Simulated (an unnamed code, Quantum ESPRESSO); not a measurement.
# K2Pt (Fm-3m): third-order response, part 2 of 3

Aim: Raman and infrared lines of K2Pt (Fm-3m).

Quantum ESPRESSO 8.0 development, patched; DFT LDA, scalar-relativistic, plane waves, PseudoDojo norm-conserving pseudopotentials.

So far. Step 2 (A first look): A gap of 1.3 eV opens on this mesh, so the crystal is taken as an insulator; the start stands at -2.0 GPa. Step 4 (Self-consistent run for the response): The cell stands at -0.11 GPa, close enough for phonons. The relaxed cell has a = 7.272 Å (conventional setting).

### 5. Zone-centre response

At q = 0 one unit cell holds all displacements; symmetry groups them into irreducible representations that are solved one by one. The response to a field gives ε∞ and the Born charges, which polar modes need. Third-order response adds the Raman tensors.

File ph.in:

```
phonons
&INPUTPH
  prefix = 'x'
  outdir = './tmp'
  fildyn = 'g.dyn'
  tr2_ph = 1.0d-18
  epsil  = .true.
  lraman = .true.
  elop   = .true.
/
0.000000000 0.000000000 0.000000000
```

Launch:

```bash
$ OMP_NUM_THREADS=1 mpirun -n 8 ph.x -nk 8 -in ph.in > ph.out
```

Output:

```text
[banners, grids, parts of the stress and lines that vanish by symmetry left out]
[banner, memory and clock lines left out]
Program PHONON v.8.0dev

[...]
(   1q-points):
[...]
Exchange-correlation= PW
                           (   1   4   0   0   0   0   0)
[...]
kinetic-energy cut-off    =      76.0000  Ry
     charge density cut-off    =     304.0000  Ry
     convergence threshold     =      1.0E-18
[...]
Exchange-correlation= PW
                           (   1   4   0   0   0   0   0)
[...]
q = (   0.0000000   0.0000000   0.0000000 )
     49 Sym.Ops. (with q -> -q+G )
     G cutoff =  727.1215  (  58071 G-vectors)     FFT grid: ( 54, 54, 54)
     number of k points=    16
[...]
Mode symmetry, O_h (m-3m)  point group:
[...]
Dielectric constant
[...]
End of electric fields calculation
          Dielectric constant in cartesian axis
          (       5.130680640       0.000000000      -0.000000000 )
          (       0.000000000       5.130680640       0.000000000 )
          (      -0.000000000       0.000000000       5.130680640 )
          Effective charges (d Force / dE) in cartesian axis without acoustic sum rule applied (asr)
           atom    1  K     Mean Z*:        0.90224
      Ex  (        0.90224       -0.00000       -0.00000 )
      Ey  (       -0.00000        0.90224       -0.00000 )
      Ez  (       -0.00000       -0.00000        0.90224 )
           atom    2  K     Mean Z*:        0.90224
      Ex  (        0.90224       -0.00000        0.00000 )
      Ey  (       -0.00000        0.90224       -0.00000 )
      Ez  (        0.00000       -0.00000        0.90224 )
           atom    3  Pt    Mean Z*:       -1.80523
      Ex  (       -1.80523       -0.00000       -0.00000 )
      Ey  (       -0.00000       -1.80523        0.00000 )
      Ez  (        0.00000        0.00000       -1.80523 )
          Effective charges Sum: Mean:       -0.00075
[...]
Effective charges (d Force / dE) in cartesian axis with asr applied:
           atom    1  K     Mean Z*:        0.90249
[...]
atom    2  K     Mean Z*:        0.90249
[...]
atom    3  Pt    Mean Z*:       -1.80498
[...]
Dielectric constant from finite-differences
          (       5.130532893      -0.000000000       0.000000000 )
          (      -0.000000000       5.130532893      -0.000000000 )
          (       0.000000000      -0.000000000       5.130532893 )
[...]
(      -0.000000000      -0.000000000       0.000000000 )
          (      -0.000000000      -0.000000000       0.000000000 )
          (       0.000000000       0.000000000       0.000000000 )
          (      -0.000000000      -0.000000000       0.000000000 )
          (      -0.000000000      -0.000000000       0.000000000 )
          (      -0.000000000       0.000000000      -0.000000000 )
          (       0.000000000       0.000000000       0.000000000 )
          (       0.000000000       0.000000000      -0.000000000 )
[...]
(       0.000000000       0.000000000       0.000000000 )
          (      -0.000000000       0.000000000      -0.000000000 )
          (       0.000000000      -0.000000000      -0.000000000 )
          (      -0.000000000      -0.000000000      -0.000000000 )
          (       0.000000000      -0.000000000      -0.000000000 )
[...]
Representation #   1 modes #   1   2   3
[...]
End of self-consistent calculation
     Convergence has been achieved
     Representation #   2 modes #   4   5   6
[...]
End of self-consistent calculation
     Convergence has been achieved
     Representation #   3 modes #   7   8   9
[...]
End of self-consistent calculation
     Convergence has been achieved
[...]
Dielectric constant in cartesian axis
          (       5.130680640       0.000000000      -0.000000000 )
          (       0.000000000       5.130680640       0.000000000 )
          (      -0.000000000       0.000000000       5.130680640 )
          Effective charges (d Force / dE) in cartesian axis without acoustic sum rule applied (asr)
           atom    1  K     Mean Z*:        0.90224
      Ex  (        0.90224       -0.00000       -0.00000 )
      Ey  (       -0.00000        0.90224       -0.00000 )
      Ez  (       -0.00000       -0.00000        0.90224 )
           atom    2  K     Mean Z*:        0.90224
      Ex  (        0.90224       -0.00000        0.00000 )
      Ey  (       -0.00000        0.90224       -0.00000 )
      Ez  (        0.00000       -0.00000        0.90224 )
           atom    3  Pt    Mean Z*:       -1.80523
      Ex  (       -1.80523       -0.00000       -0.00000 )
      Ey  (       -0.00000       -1.80523        0.00000 )
      Ez  (        0.00000        0.00000       -1.80523 )
          Effective charges Sum: Mean:       -0.00075
[...]
Effective charges (d Force / dE) in cartesian axis with asr applied:
           atom    1  K     Mean Z*:        0.90249
[...]
atom    2  K     Mean Z*:        0.90249
[...]
atom    3  Pt    Mean Z*:       -1.80498
[...]
q = (    0.000000000   0.000000000   0.000000000 )
[...]
freq (    1) =      -0.012714 [THz] =      -0.424108 [cm-1]
     freq (    2) =      -0.012714 [THz] =      -0.424108 [cm-1]
     freq (    3) =      -0.012714 [THz] =      -0.424108 [cm-1]
     freq (    4) =       3.068669 [THz] =     102.359773 [cm-1]
     freq (    5) =       3.068669 [THz] =     102.359773 [cm-1]
     freq (    6) =       3.068669 [THz] =     102.359773 [cm-1]
     freq (    7) =       3.800498 [THz] =     126.770970 [cm-1]
     freq (    8) =       3.800498 [THz] =     126.770970 [cm-1]
     freq (    9) =       3.800498 [THz] =     126.770970 [cm-1]
[...]
Mode symmetry, O_h (m-3m)  point group:
     freq (   1-   3) =         -0.4  [cm-1]   --> T_1u G_15  G_4- I
     freq (   4-   6) =        102.4  [cm-1]   --> T_1u G_15  G_4- I
     freq (   7-   9) =        126.8  [cm-1]   --> T_2g G_25' G_5+ R
```

Read from the output:

```yaml
miss_of_the_charge_sum_rule: 7.50e-4 e
largest_acoustic_frequency_at_the_zone_centre_before_the_sum_rule: -0.42 cm⁻¹
highest_optical_zone_centre_mode_no_lo_to_term: 126.8 cm⁻¹
lowest_optical_zone_centre_mode: 102.4 cm⁻¹
mean_high_frequency_dielectric_constant: 5.131
largest_born_charge_in_size_third_of_the_trace: 1.805 e
```

Born charge (rows field, columns displacement), before the sum rule (e), principal values of the symmetric part by kind of site:

```csv
atom,atoms with these values,low,middle,high,mean
K1,2,0.90,0.90,0.90,0.90
Pt3,1,-1.81,-1.81,-1.81,-1.81
```

In full for K1:

```
0.90 0.00 0.00
0.00 0.90 0.00
0.00 0.00 0.90
```

High-frequency dielectric tensor:

```
5.13 0.00 0.00
0.00 5.13 0.00
0.00 0.00 5.13
```

The acoustic modes at Γ come out as far as 0.4 cm⁻¹ from zero, where they should vanish, a small numerical error; the Born charges miss their sum rule by 7.5e-4 e, which is good.

### 6. Zone-centre analysis

A rigid shift of the crystal must cost nothing, but grids and finite bases break this; the acoustic sum rule is imposed before the matrix is diagonalised again. With Born charges the intensities follow, and the static dielectric tensor.

File dynmat.in:

```
&INPUT
  fildyn = 'g.dyn'
  asr    = 'simple'
  fileig = 'dynmat.eig'
  lperm  = .true.
/
```

Launch:

```bash
$ dynmat.x -in dynmat.in > dynmat.out
```

Output:

```text
[banner, memory and clock lines left out]
Program DYNMAT v.8.0dev

     Reading Dynamical Matrix from file g.dyn
     ...Force constants read
     ...epsilon and Z* read
     ...Raman cross sections read
     A direction for q was not specified:TO-LO splitting will be absent

     Polarizability (A^3 units)
     multiply by 0.420717 for Clausius-Mossotti correction (not under assume_isolated = 'mt')
        31.603840    0.000000   -0.000000
         0.000000   31.603840    0.000000
        -0.000000    0.000000   31.603840

     IR activities are in (D/A)^2/amu units
     Raman activities are in A^4/amu units
     multiply Raman by 0.031330 for Clausius-Mossotti correction (not under assume_isolated = 'mt')

# mode   [cm-1]    [THz]      IR          Raman   depol.fact
    1     -0.00   -0.0000    0.0000         0.0000    0.7479
    2     -0.00   -0.0000    0.0000         0.0000    0.7391
    3     -0.00   -0.0000    0.0000         0.0000    0.5307
    4    102.36    3.0686    1.3465         0.0000    0.7402
    5    102.36    3.0686    1.3465         0.0000    0.7464
    6    102.36    3.0686    1.3465         0.0000    0.4942
    7    126.77    3.8004    0.0000         0.8275    0.7500
    8    126.77    3.8004    0.0000         0.8275    0.7500
    9    126.77    3.8004    0.0000         0.8275    0.7500

Electronic dielectric permittivity tensor (relative, adimensional)
         5.130681    0.000000   -0.000000
         0.000000    5.130681    0.000000
        -0.000000    0.000000    5.130681

 ... with zone-center polar mode contributions
         7.981690   -0.000000    0.000000
        -0.000000    7.981690   -0.000000
         0.000000   -0.000000    7.981690

 )
 **************************************************************************
```

Numbers from this step:

```yaml
mean_static_dielectric_constant: 7.982
```

Unit eigenvectors of the mass-weighted matrix after the sum rule; no LO-TO term. The modes at Γ (shares of kinetic energy by element, %):

```csv
mode,frequency (cm⁻¹),symmetry,K %,Pt %
1,0.0,acoustic,29,71
2,0.0,acoustic,29,71
3,0.0,acoustic,29,71
4,102.4,T1u,71,29
5,102.4,T1u,71,29
6,102.4,T1u,71,29
7,126.8,T2g,100,0
8,126.8,T2g,100,0
9,126.8,T2g,100,0
```

Displacements in mode 6 (102.4 cm⁻¹), the largest set to 1:
```
K1   0.00  0.00  1.00
K2   0.00  0.00  1.00
Pt3  0.00  0.00 -0.40
```

Displacements in mode 9 (126.8 cm⁻¹), the largest set to 1:
```
K1  -0.04  0.21  1.00
K2   0.04 -0.21 -1.00
Pt3  0.00  0.00  0.00
```

Degenerate modes summed, no LO-TO term. Infrared lines, with heights relative to the strongest:

```csv
position (cm⁻¹),lines merged,label,"IR intensity, relative"
102,3,T1u,100
127,3,T2g,0.0
```

Degenerate modes summed. Raman lines, with heights relative to the strongest:

```csv
position (cm⁻¹),lines merged,label,"Raman activity, relative"
102,3,T1u,0.0
127,3,T2g,100
```

Static dielectric tensor (ions relaxed, fixed cell):

```
7.98 0.00 0.00
0.00 7.98 0.00
0.00 0.00 7.98
```

The rule moves no optical mode by more than 0.1 cm⁻¹.

### 7. Sum rules set otherwise (asr no)

Without the rule the raw error of the acoustic modes shows.

File dynmat.in:

```
&INPUT
  fildyn = 'g.dyn'
  asr    = 'no'
  fileig = 'dynmat.eig'
  lperm  = .true.
/
```

Launch:

```bash
$ dynmat.x -in dynmat.in > dynmat.out
```

Output:

```text
[banner, memory and clock lines left out]
Program DYNMAT v.8.0dev

     Reading Dynamical Matrix from file g.dyn
     ...Force constants read
     ...epsilon and Z* read
     ...Raman cross sections read
     A direction for q was not specified:TO-LO splitting will be absent

     Polarizability (A^3 units)
     multiply by 0.420717 for Clausius-Mossotti correction (not under assume_isolated = 'mt')
        31.603840    0.000000   -0.000000
         0.000000   31.603840    0.000000
        -0.000000    0.000000   31.603840

     IR activities are in (D/A)^2/amu units
     Raman activities are in A^4/amu units
     multiply Raman by 0.031330 for Clausius-Mossotti correction (not under assume_isolated = 'mt')

# mode   [cm-1]    [THz]      IR          Raman   depol.fact
    1     -0.42   -0.0127    0.0000         0.0000    0.7471
    2     -0.42   -0.0127    0.0000         0.0000    0.6582
    3     -0.42   -0.0127    0.0000         0.0000    0.5687
    4    102.36    3.0687    1.3461         0.0000    0.6913
    5    102.36    3.0687    1.3461         0.0000    0.6426
    6    102.36    3.0687    1.3461         0.0000    0.7454
    7    126.77    3.8005    0.0000         0.8275    0.7500
    8    126.77    3.8005    0.0000         0.8275    0.7500
    9    126.77    3.8005    0.0000         0.8275    0.7500

Electronic dielectric permittivity tensor (relative, adimensional)
         5.130681    0.000000   -0.000000
         0.000000    5.130681    0.000000
        -0.000000    0.000000    5.130681

 ... with zone-center polar mode contributions
         7.980653   -0.000000   -0.000000
        -0.000000    7.980653    0.000000
        -0.000000   -0.000000    7.980653

 )
 **************************************************************************
```

Read from the output:

```yaml
mean_static_dielectric_constant: 7.981
```

Zone-centre frequencies as printed; negative means imaginary. Modes:

```csv
mode,frequency (cm⁻¹)
1,-0.42
2,-0.42
3,-0.42
4,102.4
5,102.4
6,102.4
7,126.8
8,126.8
9,126.8
```

Against the first rule no mode moves by more than 0.5 cm⁻¹.

### 8. Sum rules set otherwise: a sum rule for molecules or wires on a crystal

This rule also removes rotations, which suits wires and not a crystal; it is tried to see the harm.

File dynmat.in:

```
&INPUT
  fildyn = 'g.dyn'
  asr    = 'one-dim'
  fileig = 'dynmat.eig'
  lperm  = .true.
/
```

Launch:

```bash
$ dynmat.x -in dynmat.in > dynmat.out
```

Output:

```text
[banner, memory and clock lines left out]
Program DYNMAT v.8.0dev

     Reading Dynamical Matrix from file g.dyn
     ...Force constants read
     ...epsilon and Z* read
     ...Raman cross sections read
asr rotation axis in 1D system=    3
     For the rotational sum rules    1 atoms are taken in another cell, next to their neighbours
     Acoustic Sum Rule: || Z*(ASR) - Z*(orig)|| =    7.474823E-04
     Acoustic Sum Rule: ||dyn(ASR) - dyn(orig)||=    4.755749E-02
     Message from routine dynmat:
     WARNING: the charges keep any dipole. Ignore the strengths of the modes set to zero; with q typed a rigid rotation may get a frequency
     A direction for q was not specified:TO-LO splitting will be absent

     Polarizability (A^3 units)
     multiply by 0.420717 for Clausius-Mossotti correction (not under assume_isolated = 'mt')
        31.603840    0.000000   -0.000000
         0.000000   31.603840    0.000000
        -0.000000    0.000000   31.603840

     IR activities are in (D/A)^2/amu units
     Raman activities are in A^4/amu units
     multiply Raman by 0.031330 for Clausius-Mossotti correction (not under assume_isolated = 'mt')

# mode   [cm-1]    [THz]      IR          Raman   depol.fact
    1     -0.00   -0.0000    0.0000         0.1814    0.7500
    2     -0.00   -0.0000    0.0000         0.6218    0.7500
    3      0.00    0.0000    0.0000         0.0241    0.7500
    4      0.00    0.0000    0.0000         0.0001    0.7500
    5    102.35    3.0685    1.3465         0.0000    0.7500
    6    102.35    3.0685    1.3465         0.0000    0.7500
    7    102.35    3.0685    1.3465         0.0000    0.4942
    8    126.77    3.8005    0.0000         0.8275    0.7500
    9    126.77    3.8005    0.0000         0.8275    0.7500

Electronic dielectric permittivity tensor (relative, adimensional)
         5.130681    0.000000   -0.000000
         0.000000    5.130681    0.000000
        -0.000000    0.000000    5.130681

 ... with zone-center polar mode contributions
         7.981919   -0.000000   -0.000000
        -0.000000    7.981919   -0.000000
        -0.000000   -0.000000    7.981919
```

The run ended normally, but on settings that are not sound.

The fault: a sum rule for molecules or wires on a crystal; 1 optical mode is projected out to zero frequency, as if it were a rotation.

For a crystal the rule has to be 'simple' or 'crystal'.

Zone-centre frequencies as printed; negative means imaginary. Modes:

```csv
mode,frequency (cm⁻¹)
1,0
2,0
3,0
4,0
5,102.3
6,102.3
7,102.3
8,126.8
9,126.8
```

### 9. Modes along a direction of q (1 0 0)

A longitudinal polar mode sets up a macroscopic field that stiffens it; the term hangs on the direction from which q goes to zero.

File dynmat.in:

```
&INPUT
  fildyn = 'g.dyn'
  asr    = 'simple'
  fileig = 'dynmat.eig'
  q(1)   = 1.0
  q(2)   = 0.0
  q(3)   = 0.0
/
```

Launch:

```bash
$ dynmat.x -in dynmat.in > dynmat.out
```

Output:

```text
[banner, memory and clock lines left out]
Program DYNMAT v.8.0dev

     Reading Dynamical Matrix from file g.dyn
     ...Force constants read
     ...epsilon and Z* read
     ...Raman cross sections read

     Polarizability (A^3 units)
     multiply by 0.420717 for Clausius-Mossotti correction (not under assume_isolated = 'mt')
        31.603840    0.000000   -0.000000
         0.000000   31.603840    0.000000
        -0.000000    0.000000   31.603840

     IR activities are in (D/A)^2/amu units
     Raman activities are in A^4/amu units
     multiply Raman by 0.031330 for Clausius-Mossotti correction (not under assume_isolated = 'mt')

# mode   [cm-1]    [THz]      IR          Raman   depol.fact
    1     -0.00   -0.0000    0.0000         0.0000    0.7474
    2      0.00    0.0000    0.0000         0.0000    0.7484
    3      0.00    0.0000    0.0000         0.0000    0.5098
    4    102.36    3.0686    1.3465         0.0000    0.7466
    5    102.36    3.0686    1.3465         0.0000    0.4942
    6    126.77    3.8004    0.0000         0.8275    0.7500
    7    126.77    3.8004    0.0000         0.8275    0.7500
    8    126.77    3.8004    0.0000         0.8275    0.7500
    9    127.67    3.8274    1.3465         0.0000    0.7492

[end of the log left out, with the tail of the file of modes that dynmat.x writes under the same name]
```

This step gave:

```
highest mode moved by the LO-TO term : 127.7 cm⁻¹
```

Zone-centre frequencies as printed; negative means imaginary. Modes:

```csv
mode,frequency (cm⁻¹)
1,0
2,0
3,0
4,102.4
5,102.4
6,126.8
7,126.8
8,126.8
9,127.7
```

The field moves one mode, from 102 to 128 cm⁻¹; the others stay.

(Part 2 of 3 ends here.)

[Host names and launcher messages were left out of these logs when they were recorded.]

[Logs are printed without paths, hosts, clocks, repeated set-up lines and the standing remarks that a program may print on its own settings, such as how far it seeks lower states.]

[Hosts, paths, dates, database ids (printed as entryN), source tags and the programs' standing remarks are cut or masked in the printed files.]
